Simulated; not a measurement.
# SrHfO3 (model cell, started as cubic perovskite with Hf in the octahedra): phonons and vibrational spectra, part 2 of 2

Aim: the phonons of SrHfO3 (model cell, started as cubic perovskite with Hf in the octahedra) at a cell relaxed beforehand at this level. After the zone centre comes a 4×4×4 q mesh on a 8×8×8 k mesh.

DFT PBEsol, scalar-relativistic, plane waves, PAW; PAW set soft_1.

So far. Step 2 (Modes at Γ): Before it was imposed, the acoustic sum rule was missed by 8.5e-5 eV/Å² and the charge sum rule by 5.0e-5 e. Small misses are needed for a sound result but don't prove that mesh and cutoff are converged. The lowest optical mode is imaginary, 58.7i cm⁻¹, so the energy falls along it.

The structure was built from a prototype and need not be the compound's stable phase.

## 3. Response at finite wavevector

Stability and thermal properties need the whole zone. Linear response on a 4×4×4 q mesh gives force constants as far as a supercell of that size would, and the tensors from the zone-centre run are typed in so that the long-range dipole term is interpolated apart.

Contents of input.yaml:

```yaml
crystal:
  lattice:
    - [4.1062838629, 0.0, 0.0]
    - [0.0, 4.1062838629, 0.0]
    - [0.0, 0.0, 4.1062838629]
  atoms:
    - { symbol: Sr, position: [0.0, 0.0, 0.0] }
    - { symbol: Hf, position: [0.5, 0.5, 0.5] }
    - { symbol: O, position: [0.5, 0.5, 0.0] }
    - { symbol: O, position: [0.5, 0.0, 0.5] }
    - { symbol: O, position: [0.0, 0.5, 0.5] }
kpoints:
  mp_grid: { grid: [8, 8, 8] }
hamiltonian:
  xc: pbesol
  pseudopotentials: { kind: paw, paw: { folder: soft_1 }, xc_functional: pbe }
scf:
  occupations: { method: fixed }
output:
  eigenvalues: true
phonons:
  method: dfpt
  qmesh: [4, 4, 4]
  temperatures: { t_max: 1000, t_step: 50 }
  qpath:
    path:
      - [[0.0, 0.0, 0.0], [0.0, 0.5, 0.0], [0.5, 0.5, 0.0], [0.0, 0.0, 0.0], [0.5, 0.5, 0.5], [0.0, 0.5, 0.0]]
      - [[0.5, 0.5, 0.5], [0.5, 0.5, 0.0]]
    npoints: 10
  non_analytic_term:
    high_frequency_dielectric_tensor: [[4.4716, 0.0, 0.0], [0.0, 4.4716, 0.0], [0.0, 0.0, 4.4716]]
    born_effective_charges:
      - { species: Sr, tensor: [[2.5895, 0.0, 0.0], [0.0, 2.5895, 0.0], [0.0, 0.0, 2.5895]] }
      - { species: Hf, tensor: [[5.7673, 0.0, 0.0], [0.0, 5.7673, 0.0], [0.0, 0.0, 5.7673]] }
      - { species: O, tensor: [[-1.8567, 0.0, 0.0], [0.0, -1.8567, 0.0], [0.0, 0.0, -4.6434]] }
      - { species: O, tensor: [[-1.8567, 0.0, 0.0], [0.0, -4.6434, 0.0], [0.0, 0.0, -1.8567]] }
      - { species: O, tensor: [[-4.6434, 0.0, 0.0], [0.0, -1.8567, 0.0], [0.0, 0.0, -1.8567]] }
    source: "zone-centre run at this cell"
```

On the command line:

```
dft run input.yaml --threads 8 --pin off --max-ram 16384MiB --backend cpu --events-out ev --progress --plain --runs-dir out
```

Numbers of over 12 decimals in the logs are rounded to 6 here.

Log:

```text
[...]
Crystal: 5 atoms, lattice volume = 69.238 Å³
Basis set: ecut = 420 eV, 1357 PW (Γ), exchange–correlation on 60×60×60 points (8 copies of the dense FFT grid, shifted against one another)
Bands: 33, of which v1, the nominal top of the filled ones, is band 27 counted from 1 (26 counted from 0)
Symmetry: 48 space group operations
k-points: 35 of 512
[...]
SCF iter   1: F=—  HF=-20784.020234 eV  |F-HF|=—  |Δ(HF+E_count)|=         —  Δρ=9.19e-2  dr2=4.77e0  ethr=3.10e-3  ⟨swp⟩=5.1  Hψ=4333  notcnv=0  defer=110
[...]
SCF iter  12: F=-20782.780491 eV  HF=-20782.780491 eV  |F-HF|=3.64e-12  |Δ(HF+E_count)|=  3.27e-11  Δρ=9.94e-8  dr2=4.26e-12  ethr=1.00e-12  ⟨swp⟩=15.6  Hψ=7935  notcnv=0
SCF 1 converged in 12 iterations: F = -20782.780491 eV  dr2 = 4.26e-12
[...]
NSCF: frozen V_eff on 35 k-points
[...]
DFPT response loops at q = (0, 0, 0) (fractional): preconditioner auto → none (the input reference at scf.mixing.eps_inf says where Resta's filter doesn't serve); β = 0.50; Broyden in place of MSR1
[...]
SCF converged after 12 iterations
Free energy (F): -20782.780491 eV
[...]
Internal energy: -20782.780491 eV  (E = F + TS)
E sigma→0 (E₀):  -20782.780491 eV
Fermi energy:    10.345011 eV
[...]
--- Band table (eV; the first three rows and the last of 35) ---
  k-point 0: bands = [... 23 lower, 9.3642, 10.1688, 10.1688, 10.1688, 14.0688, 14.0688, 14.0688, 14.9098, ... 2 higher]
  k-point 1: bands = [... 23 lower, 9.2507, 9.6536, 10.1140, 10.1140, 14.1370, 14.4582, 14.4582, 15.2569, ... 2 higher]
  k-point 2: bands = [... 23 lower, 8.8338, 9.0007, 10.0326, 10.0326, 14.3197, 15.3858, 15.3858, 15.9445, ... 2 higher]
  k-point 34: bands = [... 23 lower, 6.8128, 10.3450, 10.3450, 10.3450, 16.5496, 16.5496, 16.5496, 18.6046, ... 2 higher]
--- Phonons (Γ-DFPT): 4 representative perturbations + reference (Σ response iterations 12) ---
  ASR residual: 8.196e-5 → 0.000e0 eV/Å²; symmetrization residual: 2.238e-6 eV/Å²
  ASR residual per site (eV/Å²): 4.76e-5 2.72e-5 8.20e-5 8.20e-5 8.20e-5
[...]
--- Phonons (arbitrary-q DFPT): 10 irreducible q on the 4×4×4 mesh ---
  q = [0.0000, 0.0000, 0.0000] (star 1, of the zone-centre solve; hermiticity 2.46e-7, symmetrization 8.84e-13): -58.74 -58.74 -58.74 -0.00 0.00 0.00 120.15 120.15 120.15 179.47 179.47 179.47 587.68 587.68 587.68
  q = [0.0000, 0.0000, 0.2500] (star 6, 9 solved perturbations in 1560 linear systems a pass and spin channel, the states on 200 of 512 k-point pairs; hermiticity 2.08e-7, symmetrization 4.85e-13): -14.22 -14.22 51.58 51.58 114.11 144.64 149.16 153.07 153.07 201.88 201.88 360.90 583.82 583.82 777.64
[...]
q = [0.0000, 0.2500, -0.5000] (star 12, 15 solved perturbations on 200 of 512 k-point pairs; hermiticity 9.18e-8, symmetrization 4.68e-14): -85.77 43.05 55.93 61.66 96.89 134.42 171.40 200.84 241.11 259.02 286.45 379.30 575.87 631.05 818.37
[...]
sum rule: each row above includes the acoustic sum rule's correction from the zone centre's row sums; it moved no ω² by more than (1.18 cm⁻¹)²
  mesh force constants: q→R imaginary residual 1.28e-18; ASR residual 8.196e-5 → 0.000e0 eV/Å²; symmetrization residual 2.132e-14 eV/Å²
  interpolated dispersion: 63 rows × 15 modes
  density of states and harmonic sums: on the 16×16×16 q-mesh, interpolated from the force constants of a 4×4×4 supercell (with the dipole–dipole term of supplied tensors)
  largest difference from the sums on the solved wave vectors: F 1.00e-1 eV, S 1.35e-4 and C_V 3.45e-5 eV/K
  zero-point energy: 0.239803 eV/cell   skipped modes (ω ≤ 0): 292, of them read as no rigid motion or as one in doubt: 289 (1.660e0 modes/cell left out, lowest -175.82 cm⁻¹)   left out of the sums: 1.11e-1 of the cell's modes: C_V's classical limit lies that fraction below 3 k_B per atom; for a crystal, a wire or a layer, F and S can be off by more, and a phonons.interpolated_qmesh denser along its periods is the remedy for the sampling
```

Elapsed: 11 min, on 8 threads of Intel Xeon at 2.70GHz, shared host; peak memory 2.9 GiB; 68 min of CPU time.

Numbers from this step:

```
sum-rule residual before enforcement                    : 8.20e-5 eV/Å²
lowest frequency on the path                            : -175.8 cm⁻¹
highest frequency on the path or at a solved wavevector : 866.0 cm⁻¹
lowest mode on the q mesh (acoustic modes at Γ apart)   : -175.8 cm⁻¹
```

Frequencies (cm⁻¹) solved at each irreducible wavevector; negative means imaginary. Frequencies by wavevector, by row:

```tsv
q in reciprocal lattice units	star	mode 1	mode 2	mode 3	mode 4	mode 13	mode 14	mode 15
0 0 0	1	-58.7	-58.7	-58.7	0	587.7	587.7	587.7
0 0 0.25	6	-14.2	-14.2	51.6	51.6	583.8	583.8	777.6
0 0 -0.5	3	46.2	46.2	64.8	64.8	579.6	579.6	798.2
0 0.25 0.25	12	-61	38.9	39	84.8	580	624.3	798.7
0 0.25 -0.5	12	-85.8	43	55.9	61.7	575.9	631	818.4
0 -0.5 -0.5	3	-163.6	-19.4	-19.4	64	571.8	649.8	838.4
0.25 0.25 0.25	8	-70.5	-39.1	-39.1	66.4	620.2	620.2	817.4
0.25 0.25 -0.5	12	-108.3	-67.7	-17.5	58	616	632.6	835.2
0.25 -0.5 -0.5	6	-169.7	-93.2	-93.2	67.4	618.5	645.1	852
-0.5 -0.5 -0.5	1	-175.8	-175.8	-175.8	68.3	640.4	640.4	866
```

Interpolated from a 4×4×4 q mesh, with the LO-TO term (at Γ the limit along the path; where Γ stands inside the path, tables give the limit on arrival). Phonon branches along the path, in cm⁻¹:

```tsv
point	branch 1	branch 2	branch 3	branch 4	branch 12	branch 13	branch 14	branch 15
Γ	-59	-59	0	0	348	588	588	752
halfway	-14	-14	52	52	361	584	584	778
X	46	46	65	65	372	580	580	798
halfway	-86	43	56	62	379	576	631	818
M	-164	-19	-19	64	387	572	650	838
halfway	-61	39	39	85	370	580	624	799
Γ	-59	-59	0	0	348	588	588	752
halfway	-70	-39	-39	66	371	620	620	817
R	-176	-176	-176	68	366	640	640	866
halfway	-108	-68	-18	58	375	616	633	835
X	46	46	65	65	372	580	580	798
jump to R	-176	-176	-176	68	366	640	640	866
halfway	-170	-93	-93	67	376	618	645	852
M	-164	-19	-19	64	387	572	650	838
```

Tetrahedra on a 16×16×16 mesh, mean over bins of 10 cm-1. Interpolated from a 4×4×4 q mesh. Table of phonon density of states by wavenumber; read off at these points:

wavenumber (cm⁻¹), phonon density of states (1/cm⁻¹/cell) and a bar:
```
     -175     0.0011 
     -145     0.0085 ###
     -115     0.0076 ###
      -95     0.0079 ###
      -65     0.0074 ###
      -35     0.0163 ######
       -5     0.0106 ####
       25     0.0155 ######
       45     0.0307 ###########
       65     0.0836 ##############################
       75     0.0468 #################
      105     0.0363 #############
      135     0.0225 ########
      165     0.0337 ############
      195     0.0247 #########
      215     0.0301 ###########
      235     0.0601 ######################
      245     0.0158 ######
      275     0.0149 #####
      305     0.0183 #######
      335     0.0105 ####
      355     0.0106 ####
      375     0.0644 #######################
      385     0.0117 ####
      415     0.0000 
      445     0.0000 
      475     0.0000 
      495     0.0000 
      525     0.0000 
      555     0.0000 
      585     0.0420 ###############
      615     0.0213 ########
      645     0.0220 ########
      665     0.0000 
      695     0.0000 
      725     0.0000 
      755     0.0013 
      785     0.0059 ##
      805     0.0140 #####
      835     0.0164 ######
      865     0.0015 #
```

The partial phonon density of states has structure finer than the step of the table below, so its rows give means over 50 cm⁻¹, whole bins alone (the curve runs from -183 to 901 cm⁻¹). Peaks (cm⁻¹: height): Hf 75.8: 0.0137, 109.9: 0.0157, 150.8: 0.0170, 232.7: 0.0199, 375.9: 0.00337; O -67.4: 0.0111, 157.6: 0.0158, 232.7: 0.0236, 375.9: 0.0366, 587.3: 0.0311, 635.0: 0.0265, 832.8: 0.0145; Sr -26.5: 0.0104, 62.2: 0.0432.

Phonopy on the run's constants, 13x13x13 mesh, Gaussian sigma 7.7 cm-1. Interpolated from a 4×4×4 q mesh. Partial phonon density of states against wavenumber; means over each step; values in 1/cm⁻¹/cell:

```tsv
wavenumber (cm⁻¹)	Hf	O	Sr
-150	4.4e-5	0.00725	3.4e-5
-100	1.2e-4	0.00669	3.8e-4
-50	1.9e-4	0.00646	0.00575
0	2.9e-4	0.00210	0.00808
50	0.00563	0.00717	0.0291
100	0.0130	0.0122	0.00999
150	0.0143	0.0132	0.00130
200	0.0131	0.0132	0.00174
250	0.00845	0.0153	0.00165
300	0.00226	0.0127	0.00132
350	0.00126	0.0162	4.8e-4
400	6.6e-4	0.00808	1.1e-4
450	0	0	0
500	0	0	0
550	5.0e-5	0.00237	1.4e-7
600	3.7e-4	0.0246	5.3e-6
650	4.5e-5	0.0126	0
700	0	8.1e-7	0
750	5.7e-5	0.00131	1.2e-5
800	1.6e-4	0.0103	4.0e-5
850	5.9e-5	0.00795	5.9e-6
```

Symmetry leaves 10 wavevectors to solve. The lowest mode among them, the acoustic zeros apart, lies at q = (-0.5, -0.5, -0.5) and is imaginary, 175.8i cm⁻¹, so the energy falls along it.

## 4. Results

```yaml
space_group_within_0p01_a: Pm-3m
volume_per_atom: 13.8 Å³
gap_on_the_k_mesh: 3.72 eV
highest_optical_mode_at_the_zone_centre_no_lo_to_term: 588 cm⁻¹
top_of_the_zone_centre_spectrum_with_the_field: 752 cm⁻¹
lowest_optical_zone_centre_mode: -58.7 cm⁻¹
mean_high_frequency_dielectric_constant: 4.47
largest_born_charge_third_of_the_trace: 5.77 e
lowest_mode_on_the_q_mesh_acoustic_modes_at_gamma_apart: -176 cm⁻¹
highest_frequency_on_the_path_or_at_a_solved_wavevector: 866 cm⁻¹
imaginary_modes_on_the_4x4x4_q_mesh: yes
```

**Reading.** Modes are clearly imaginary (beyond 10i cm⁻¹) at 9 of the 10 irreducible wavevectors, most at q = (-0.5, -0.5, -0.5) (175.8i cm⁻¹), so this structure is not a minimum of the energy. Without the field, the optical modes at Γ span -59 to 588 cm⁻¹ (negative means imaginary). The highest mode in this list at Γ, 587.7 cm⁻¹, is mostly motion of O (98 % of the kinetic energy). With the macroscopic field of the longitudinal modes the top of the zone-centre spectrum lies at 752 cm⁻¹, against 588 cm⁻¹ without it. Among the real modes, the strongest infrared line is at 588 cm⁻¹. Spin-orbit coupling is left out, which can matter for the heavy elements here. The PAW files were made for PBE and serve the other functionals too. The starting cell was built on a prototype and not taken from a measurement, so the phase need not exist. These are harmonic frequencies at zero temperature: anharmonic shifts, linewidths and thermal expansion are left out.

[Logs are printed without paths, hosts, clocks, repeated set-up lines and the standing remarks that a program may print on its own settings, such as how far it seeks lower states.]

[Hosts, paths, dates, database ids (printed as entryN), source tags and the programs' standing remarks are cut or masked in the printed files.]
